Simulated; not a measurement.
# Nb (Im-3m): electron–phonon coupling and resistivity, part 2 of 3

Wanted: the electron–phonon coupling λ, α²F(ω) and the phonon-limited resistivity of Nb (Im-3m), on meshes from cheap to dear.

DFT PBE, scalar-relativistic, plane waves, PAW.

So far. Step 2 (Relaxing cell and atoms): The largest force is now zero by symmetry and the largest stress component 0.0039 GPa, small enough for phonons. The relaxed cell has a = 3.309 Å (conventional setting).

### Step 3. Lattice stability: q 2×2×2, k 6×6×6

Before any scattering is computed, the phonons show whether the structure is a minimum.

Contents of input.yaml:

```yaml
crystal:
  lattice:
    - [-1.6545348105, 1.6545348105, 1.6545348105]
    - [1.6545348105, -1.6545348105, 1.6545348105]
    - [1.6545348105, 1.6545348105, -1.6545348105]
  atoms:
    - { symbol: Nb, position: [0.0, 0.0, 0.0] }
kpoints:
  mp_grid: { grid: [6, 6, 6] }
hamiltonian:
  xc: pbe
scf:
  occupations: { method: methfessel_paxton, width: 0.2 }
output:
  eigenvalues: true
phonons:
  method: dfpt
  qmesh: [2, 2, 2]
  temperatures: { t_max: 1000, t_step: 50 }
  qpath:
    path:
      - [[0.0, 0.0, 0.0], [0.5, -0.5, 0.5], [0.0, 0.0, 0.5], [0.0, 0.0, 0.0], [0.25, 0.25, 0.25], [0.5, -0.5, 0.5]]
      - [[0.25, 0.25, 0.25], [0.0, 0.0, 0.5]]
    npoints: 10
```

Launch:

```sh
> dft run input.yaml --threads 4 --pin off --max-ram 10240MiB --backend cpu --events-out ev --progress --plain --runs-dir out
```

Numbers of over 12 decimals in the logs are rounded to 6 here.

Output:

```text
[...]
Crystal: 1 atoms, lattice volume = 18.117 Å³
Basis set: ecut = 420 eV, 369 PW (Γ), exchange–correlation on 40×40×40 points (8 copies of the dense FFT grid, shifted against one another)
Bands: 11, of which v1, the nominal top of the filled ones, is band 7 counted from 1 (6 counted from 0)
Symmetry: 48 space group operations
k-points: 16 of 216
[...]
SCF iter   1: F=—  HF=-4552.269699 eV  |F-HF|=—  |Δ(HF+E_count)|=         —  Δρ=4.48e-3  dr2=2.24e-3  ethr=1.77e-3  ⟨swp⟩=4.8  Hψ=943  notcnv=0
[...]
SCF iter   7: F=-4552.269182 eV  HF=-4552.269182 eV  |F-HF|=1.82e-12  |Δ(HF+E_count)|=  9.09e-12  S|Δr|=    0.00e0  Δρ=9.14e-8  dr2=7.48e-13  ethr=1.00e-12  ⟨swp⟩=5.7  Hψ=651  notcnv=0
SCF 1 converged in 7 iterations: F = -4552.269182 eV  dr2 = 7.48e-13
[...]
NSCF: frozen V_eff on 16 k-points
[...]
DFPT response loops at q = (0, 0, 0) (fractional): preconditioner auto → Kerker (q_TF=auto, 2.581 Å⁻¹) (partly filled bands, converged f_vac=0.000); β = 1.00, the filter's whole step (`scf.mixing.beta` (0.50) is not read by the response loops under this deck's `scf.mixing.preconditioner`; to damp them name `kerker` or `kerker_dos`, under which they read `scf.mixing.beta`, and type it under 1.00, their step now; both keys bind the ground state too); Broyden in place of MSR1
[...]
SCF converged after 7 iterations
Stability not checked: this state was not tested for a lower state beside it, because cold or Methfessel-Paxton smearing, or corrected tetrahedra, fill the levels in a way that the test cannot read (fill_not_monotonic; see scf.lower_state_search)
Free energy (F): -4552.269182 eV
[...]
Internal energy: -4552.279837 eV  (E = F + TS)
E sigma→0 (E₀):  -4552.271846 eV
Entropy (-TS):   0.010656 eV (10.656 meV/atom)
Fermi energy:    17.769244 eV
[...]
--- Band table (eV; the first three rows and the last of 16) ---
  k-point 0: bands = [... 3 lower, -11.9165, 11.7643, 18.0795, 18.0795, 18.0795, 20.9667, 20.9667, 31.7776]
  k-point 1: bands = [... 3 lower, -11.9195, 12.8032, 17.4699, 17.8131, 19.1459, 20.3863, 21.0020, 32.3602]
  k-point 2: bands = [... 3 lower, -11.9258, 14.1284, 16.4789, 18.0904, 20.7806, 21.3336, 21.9146, 30.7136]
  k-point 15: bands = [... 3 lower, -12.8344, 13.9906, 13.9906, 23.2968, 23.2968, 23.2968, 26.6926, 26.6926]
--- Phonons (Γ-DFPT): 1 representative perturbation + reference (Σ response iterations 3) ---
  ASR residual: 7.106e-5 → 0.000e0 eV/Å²; symmetrization residual: 5.495e-13 eV/Å²
  ASR residual per site (eV/Å²): 7.11e-5
  Γ frequencies (cm⁻¹): 0.00 0.00 0.00
--- Phonons (arbitrary-q DFPT): 3 irreducible q on the 2×2×2 mesh ---
  q = [0.0000, 0.0000, 0.0000] (star 1, of the zone-centre solve; hermiticity 7.93e-10, symmetrization 7.73e-9): 0.00 0.00 0.00
  q = [0.0000, 0.0000, -0.5000] (star 6, 2 solved perturbations in 114 linear systems a pass and spin channel, the states on 68 of 216 k-point pairs; hermiticity 6.63e-9, symmetrization 4.11e-9): 148.69 160.97 162.19
  q = [-0.5000, -0.5000, -0.5000] (star 1, 1 solved perturbation on 30 of 216 k-point pairs; hermiticity 4.61e-8, symmetrization 2.30e-8): 268.49 268.49 268.49
  sum rule: each row above includes the acoustic sum rule's correction from the zone centre's row sums; it moved no ω² by more than (0.46 cm⁻¹)²
  mesh force constants: q→R imaginary residual 0.00e0; ASR residual 7.106e-5 → 0.000e0 eV/Å²; symmetrization residual 5.773e-15 eV/Å²
  interpolated dispersion: 62 rows × 3 modes
  density of states and harmonic sums: on the 26×26×26 q-mesh, interpolated from the force constants of a 2×2×2 supercell (no non-analytic term)
  largest difference from the sums on the solved wave vectors: F 6.79e-2 eV, S 1.00e-4 and C_V 3.23e-5 eV/K
  zero-point energy: 0.029980 eV/cell   skipped modes (ω ≤ 0): 3   left out of the sums: 5.69e-5 of the cell's modes: C_V's classical limit lies that fraction below 3 k_B per atom; for a crystal, a wire or a layer, F and S can be off by more, and a phonons.interpolated_qmesh denser along its periods is the remedy for the sampling
```

Elapsed: 1.4 s, on 4 threads of Arm Neoverse V1, shared host; peak memory 0.34 GiB; 4.3 s of CPU time.

Numbers from this step:

* zero point energy: 0.02998 eV/cell
* share of imaginary modes in the plain interpolation between solved wavevectors: 0
* highest frequency, solved or plainly interpolated: 268.5 cm⁻¹
* Debye temperature (second moment): 309 K

Solved on the 2×2×2 mesh alone; all other wavevectors are interpolated. Phonon branches along the path, in cm⁻¹:

| point | branch 1 | branch 2 | branch 3 |
| --- | --- | --- | --- |
| Γ | 0 | 0 | 0 |
| halfway | 170 | 177 | 177 |
| H | 268 | 268 | 268 |
| halfway | 217 | 221 | 222 |
| N | 149 | 161 | 162 |
| halfway | 105 | 114 | 115 |
| Γ | 0 | 0 | 0 |
| halfway | 116 | 125 | 125 |
| P | 138 | 138 | 138 |
| halfway | 199 | 199 | 204 |
| H | 268 | 268 | 268 |
| jump to P | 138 | 138 | 138 |
| halfway | 142 | 151 | 151 |
| N | 149 | 161 | 162 |

The phonon branches as a text plot (rows in cm⁻¹):

```
    263 |          ****                                  **
    252 |         *    *                                *
    241 |               *                              *
    229 |        *      *                             *
    218 |                *                            *
    207 |       *         *                          *
    196 |                 *                          *
    185 |                                           *
    173 |     **           *                        *
    162 |                  ****                    *           **
    151 |                   ****                  *          ****
    140 |    *                 **           ******         ****
    129 |                       *          ***
    117 |                        *         *
    106 |   *                    *        *
     95 |                         *       *
     84 |                         *      *
     73 |  *                       *
     62 |  *                            *
     50 |                           *   *
     39 | *
     28 | *                          * *
     17 |
      6 |*                            *
         Γ           H       N        Γ         P        H|P    N
```

Lowest modes at the softest wavevector of the mesh. Modes at q = (0.500, 0.500, 0.000):

```csv
mode,frequency (cm⁻¹)
1,148.7
2,161.0
3,162.2
```

Displacements in mode 1 (148.7 cm⁻¹), the largest set to 1, in the home cell:
```
Nb1  1.00 -1.00  0.00
```

Displacements in mode 2 (161.0 cm⁻¹), the largest set to 1, in the home cell:
```
Nb1 1.00 1.00 0.00
```

Among the solved wavevectors the lowest mode, translations apart, is 149 cm⁻¹, so these are real on this k mesh.

### Step 4. Resistivity: q 2×2×2, k 6×6×6, scattering 12×12×12

The cheapest meshes give a first estimate and the cost of a run.

Edit input.yaml of step 3 so:

```diff
@@ -24 +24,6 @@
     npoints: 10
+  electrical_resistivity:
+    mesh: [12, 12, 12]
+    temperatures: [20.0, 50.0, 80.0, 100.0, 150.0, 200.0, 273.0, 300.0, 400.0, 500.0, 600.0, 800.0]
+  superconductivity: { mesh: [12, 12, 12], eliashberg_equations: false }
+  electron_occupations: "off"
```

Output:

```text
[...]
Crystal: 1 atoms, lattice volume = 18.117 Å³
Basis set: ecut = 420 eV, 369 PW (Γ), exchange–correlation on 40×40×40 points (8 copies of the dense FFT grid, shifted against one another)
Bands: 11, of which v1, the nominal top of the filled ones, is band 7 counted from 1 (6 counted from 0)
Symmetry: 48 space group operations
k-points: 16 of 216
[...]
SCF iter   1: F=—  HF=-4552.269699 eV  |F-HF|=—  |Δ(HF+E_count)|=         —  Δρ=4.48e-3  dr2=2.24e-3  ethr=1.77e-3  ⟨swp⟩=4.8  Hψ=943  notcnv=0
[...]
SCF iter   7: F=-4552.269182 eV  HF=-4552.269182 eV  |F-HF|=1.82e-12  |Δ(HF+E_count)|=  9.09e-12  S|Δr|=    0.00e0  Δρ=9.14e-8  dr2=7.48e-13  ethr=1.00e-12  ⟨swp⟩=5.7  Hψ=651  notcnv=0
SCF 1 converged in 7 iterations: F = -4552.269182 eV  dr2 = 7.48e-13
[...]
SCF iter   1: F=—  HF=-4552.269699 eV  |F-HF|=—  |Δ(HF+E_count)|=         —  Δρ=4.48e-3  dr2=2.24e-3  ethr=1.77e-3  ⟨swp⟩=4.8  Hψ=943  notcnv=0
[...]
SCF iter   7: F=-4552.269182 eV  HF=-4552.269182 eV  |F-HF|=9.09e-13  |Δ(HF+E_count)|=  8.19e-12  S|Δr|=    0.00e0  Δρ=9.07e-8  dr2=7.42e-13  ethr=1.00e-12  ⟨swp⟩=2.0  Hψ=342  notcnv=0
SCF 2 converged in 7 iterations: F = -4552.269182 eV  dr2 = 7.42e-13
[...]
SCF converged after 7 iterations
[...]
Free energy (F): -4552.269182 eV
[...]
Internal energy: -4552.279837 eV  (E = F + TS)
E sigma→0 (E₀):  -4552.271846 eV
Entropy (-TS):   0.010656 eV (10.656 meV/atom)
Fermi energy:    17.769244 eV
[...]
--- Band table (eV; the first three rows and the last of 16) ---
  k-point 0: bands = [... 3 lower, -11.9165, 11.7643, 18.0795, 18.0795, 18.0795, 20.9667, 20.9667, 31.7776]
  k-point 1: bands = [... 3 lower, -11.9195, 12.8032, 17.4699, 17.8131, 19.1459, 20.3863, 21.0020, 32.3602]
  k-point 2: bands = [... 3 lower, -11.9258, 14.1284, 16.4789, 18.0904, 20.7806, 21.3336, 21.9146, 30.7136]
  k-point 15: bands = [... 3 lower, -12.8344, 13.9906, 13.9906, 23.2968, 23.2968, 23.2968, 26.6926, 26.6926]
[...]
ASR residual: 7.965e-5 → 0.000e0 eV/Å²; symmetrization residual: 5.495e-13 eV/Å²
  ASR residual per site (eV/Å²): 7.96e-5
  Γ frequencies (cm⁻¹): 0.00 0.00 0.00
--- Phonons (arbitrary-q DFPT): 3 irreducible q on the 2×2×2 mesh ---
[...]
interpolated dispersion: 62 rows × 3 modes
[...]
--- Electrical resistivity: potentials and phonons of a 2×2×2 supercell ---
  scattering by harmonic phonons alone, with no dipole-dipole term; scattering by other electrons, impurities, surfaces and spin disorder is left out, and so is spin–orbit coupling
  the resistivity is that of a variational response, whose dependence on the energy is improved iteratively
  at the Fermi level of each mesh (of a tensor a third of its trace):
           mesh   spin    states/(eV spin)  plasma energy (eV)         λ      λ_tr    ħω_log (meV)
       12×12×12                     0.7701              9.0162    0.9358    0.8677          18.031
          6×6×6                     0.7465              9.5436    0.8540    0.7953          18.221
          3×3×3                    36.0746              7.5937    1.0210   43.3849          17.080
  resistivity on the deck's mesh, µΩ·cm:
     T (K)       trace/3  mesh converged            xx            yy            zz    lowest order   relaxation time
     20.00     4.1661e-3              no     4.1661e-3     4.1661e-3     4.1661e-3       8.9753e-3         5.9149e-3
     50.00     3.6852e-1              no     3.6852e-1     3.6852e-1     3.6852e-1       5.3848e-1         3.9106e-1
     80.00      1.5502e0              no      1.5502e0      1.5502e0      1.5502e0        1.8292e0          1.6295e0
    100.00      2.5243e0              no      2.5243e0      2.5243e0      2.5243e0        2.8104e0          2.6546e0
    150.00      4.9738e0              no      4.9738e0      4.9738e0      4.9738e0        5.2661e0          5.2324e0
    200.00      7.2994e0              no      7.2994e0      7.2994e0      7.2994e0        7.6461e0          7.6772e0
    273.00      1.0561e1              no      1.0561e1      1.0561e1      1.0561e1        1.1047e1          1.1102e1
    300.00      1.1748e1              no      1.1748e1      1.1748e1      1.1748e1        1.2297e1          1.2348e1
    400.00      1.6098e1              no      1.6098e1      1.6098e1      1.6098e1        1.6919e1          1.6911e1
    500.00      2.0391e1              no      2.0391e1      2.0391e1      2.0391e1        2.1536e1          2.1409e1
    600.00      2.4614e1              no      2.4614e1      2.4614e1      2.4614e1        2.6137e1          2.5832e1
    800.00      3.2802e1              no      3.2802e1      3.2802e1      3.2802e1        3.5251e1          3.4400e1
  mean free path at 20 K (of a tensor a third of its trace): 15303 nm by what each carries, 9480 by the Fermi surface alone
  Hall coefficient in a weak field at 20 K (a third of the trace): 5.889e-11 m³/C (as a tensor it moves by 11.5 % between the two finest meshes); by each state's relaxation time: 4.997e-11 m³/C; by a constant relaxation time: 7.340e-11 m³/C
[...]
the resistivity times a path that all electrons share, by the Fermi surface of the deck's mesh alone (a third of the trace): 3.950e-16 Ω·m²
  not converged in the mesh (λ; λ_tr; the resistivity at 20 K by 38.83 %; the resistivity at 50 K by 15.76 %; the resistivity at 80 K by 16.51 %; the resistivity at 100 K by 16.82 %; the resistivity at 150 K by 17.09 %; the resistivity at 200 K by 17.16 %; the resistivity at 273 K by 17.34 %; the resistivity at 300 K by 17.44 %; the resistivity at 400 K by 17.77 %; the resistivity at 500 K by 17.90 %; the resistivity [...]
  vibrations of 8 cells: unjudged by the run; compare a larger repeat
  the changes of the potential over all sites missed a rigid shift's by 0.00 % (the site terms' by 0.04 %)
  between the force constants' wavevectors the phonons are obtained by Fourier interpolation alone: phonons.electron_occupations is off
--- Superconductivity: potentials and phonons of a 2×2×2 supercell ---
  pairing by harmonic phonons, in the closed forms alone; spin fluctuations are left out, and so is spin–orbit coupling
           mesh         λ    ħω_log (meV)  μ* declared at (meV)
       12×12×12    0.9358          18.031               19.358
          6×6×6    0.8540          18.221               19.360
          3×3×3    1.0210          17.080               17.527
  λ by the species' shares of the modes' patterns: Nb 0.9358
  transition temperature on the deck's mesh (K), isotropic and anisotropic, restricted to the Fermi surface (FSR) and over the full bandwidth (FBW), and the last with the density of states resolved in a narrower window:
        μ*   McMillan   Allen–Dynes      iso. FSR      iso. FBW    aniso. FSR    aniso. FBW  narrow window
      0.08     14.494        15.322             -             -             -             -              -
      0.10     13.101        13.785             -             -             -             -              -
      0.12     11.741        12.304             -             -             -             -              -
      0.13     11.075        11.585             -             -             -             -              -
      0.14     10.420        10.882             -             -             -             -              -
      0.16      9.146         9.522             -             -             -             -              -
      0.20      6.771         7.013             -             -             -             -              -
  not judged without the Eliashberg equations: between neighbouring meshes, the two finest first, λ moves by 8.74 % and 19.56 %
  vibrations of 8 cells: unjudged by the run; compare a larger repeat
[...]
```

The job ended after 17 s (4 threads; peak memory 0.46 GiB; 61 s of CPU time).

Numbers from this step:

| Property | Result |
| --- | --- |
| resistivity at 300 K | 11.75 μΩ cm |
| coupling constant λ | 0.9358 |
| density of states at the Fermi level | 0.7701 states/eV a spin and cell |
| log mean phonon energy ħω_log | 18.03 meV |
| transport coupling constant λ_tr | 0.8677, 0.8677, 0.8677 (xx, yy, zz) |
| Drude plasma energy | 9.016, 9.016, 9.016 eV (xx, yy, zz) |
| resistivity times mean free path | 3.95, 3.95, 3.95 × 10⁻¹⁶ Ω m² (xx, yy, zz) |
| second-moment phonon energy ħω₂ | 19.36 meV |
| coupling λ by branch | 0.436, 0.257, 0.243 (branches by rank of frequency) |

Phonon-limited, linearised Boltzmann equation on a 12x12x12 mesh. Table of resistivity, along x by temperature:

```csv
temperature (K),"resistivity, along x (μΩ cm)"
20,0.00417
50,0.368
80,1.55
100,2.52
150,4.97
200,7.30
273,10.6
300,11.8
400,16.1
500,20.4
600,24.6
800,32.8
```

Some states were left unconverged by the eigensolver. By its own test the run is not converged in the mesh. λ = 0.936 and 11.8 μΩ cm at 300 K. The run's own test puts 17 % between its two finest meshes on the component of the resistivity at 300 K that moves most, so it is not converged. By the run's own test λ moves by 9 % between its two finest scattering meshes.

### Step 5. Resistivity: q 3×3×3, k 9×9×9, scattering 16×16×16

The next rung changes the q mesh, which sets the reach of the force constants and couplings; the k mesh of the density and its response; the scattering mesh, which samples the Fermi surface; the phonon self-energy between the q points, now taken in.

input.yaml, the sections that differ from step 4:

```yaml
kpoints:
  mp_grid: { grid: [9, 9, 9] }
phonons:
  method: dfpt
  qmesh: [3, 3, 3]
  temperatures: { t_max: 1000, t_step: 50 }
  qpath:
    path:
      - [[0.0, 0.0, 0.0], [0.5, -0.5, 0.5], [0.0, 0.0, 0.5], [0.0, 0.0, 0.0], [0.25, 0.25, 0.25], [0.5, -0.5, 0.5]]
      - [[0.25, 0.25, 0.25], [0.0, 0.0, 0.5]]
    npoints: 10
  electrical_resistivity:
    mesh: [16, 16, 16]
    temperatures: [20.0, 50.0, 80.0, 100.0, 150.0, 200.0, 273.0, 300.0, 400.0, 500.0, 600.0, 800.0]
  superconductivity: { mesh: [16, 16, 16] }
# crystal, hamiltonian, scf, output: as in step 4
```

Output:

```text
[...]
Crystal: 1 atoms, lattice volume = 18.117 Å³
Basis set: ecut = 420 eV, 369 PW (Γ), exchange–correlation on 40×40×40 points (8 copies of the dense FFT grid, shifted against one another)
Bands: 11, of which v1, the nominal top of the filled ones, is band 7 counted from 1 (6 counted from 0)
Symmetry: 48 space group operations
k-points: 35 of 729
[...]
gaps at the Fermi level over the full bandwidth under μ* = 0.1, 4.412 K: 2.706 to 3.907 meV
[...]
not converged in the mesh (λ, the transition temperature): between neighbouring meshes, the two finest first, λ moves by 15.01 % and 35.08 % and the anisotropic transition temperature over the full bandwidth at μ* = 0.13 by 23.12 % and 38.83 %; converged means that the two finest part by at most 2.00 % and 5.00 %
  vibrations of 27 cells: unjudged by the run; compare a larger repeat
[...]
[key lines of the parts left out:]
SCF converged after 7 iterations
Free energy (F): -4552.293732 eV
Fermi energy:    17.657675 eV
```

It took 68 s on 4 threads; peak memory 1.6 GiB.

This step gave:

- zero point energy: 0.02749 eV/cell
- highest frequency, solved or plainly interpolated: 207.4 cm⁻¹
- Debye temperature (second moment): 281 K
- resistivity at 300 K: 18.79 μΩ cm
- coupling constant λ: 1.458
- density of states at the Fermi level: 0.7491 states/eV a spin and cell
- log mean phonon energy ħω_log: 11.9 meV
- transport coupling constant λ_tr: 1.347, 1.347, 1.347 (xx, yy, zz)
- Drude plasma energy: 9.062, 9.062, 9.062 eV (xx, yy, zz)
- resistivity times mean free path: 3.986, 3.986, 3.986 × 10⁻¹⁶ Ω m² (xx, yy, zz)
- second-moment phonon energy ħω₂: 15.26 meV
- coupling λ by branch: 0.734, 0.408, 0.316 (branches by rank of frequency)

The run reports squared frequencies that differ by up to 32 % between the solve mesh and the fine mesh. Some states were left unconverged by the eigensolver. By its own test the run is not converged in the mesh. λ = 1.46 and 18.8 μΩ cm at 300 K, against 0.936 and 11.8 in the run with q 2×2×2, k 6×6×6, scattering 12×12×12 (+55.8 % and +59.9 %). N(E_F) moves by -2.7 % and the coupling-weighted phonon energy by -21.1 %; λ goes as N/ω², which would give +56.5 % if the matrix elements stayed. By the run's own test λ moves by 15 % between its two finest scattering meshes.

(Part 2 of 3 ends here.)

[Logs are printed without paths, hosts, clocks, repeated set-up lines and the standing remarks that a program may print on its own settings, such as how far it seeks lower states.]

[Hosts, paths, dates, database ids (printed as entryN), source tags and the programs' standing remarks are cut or masked in the printed files.]
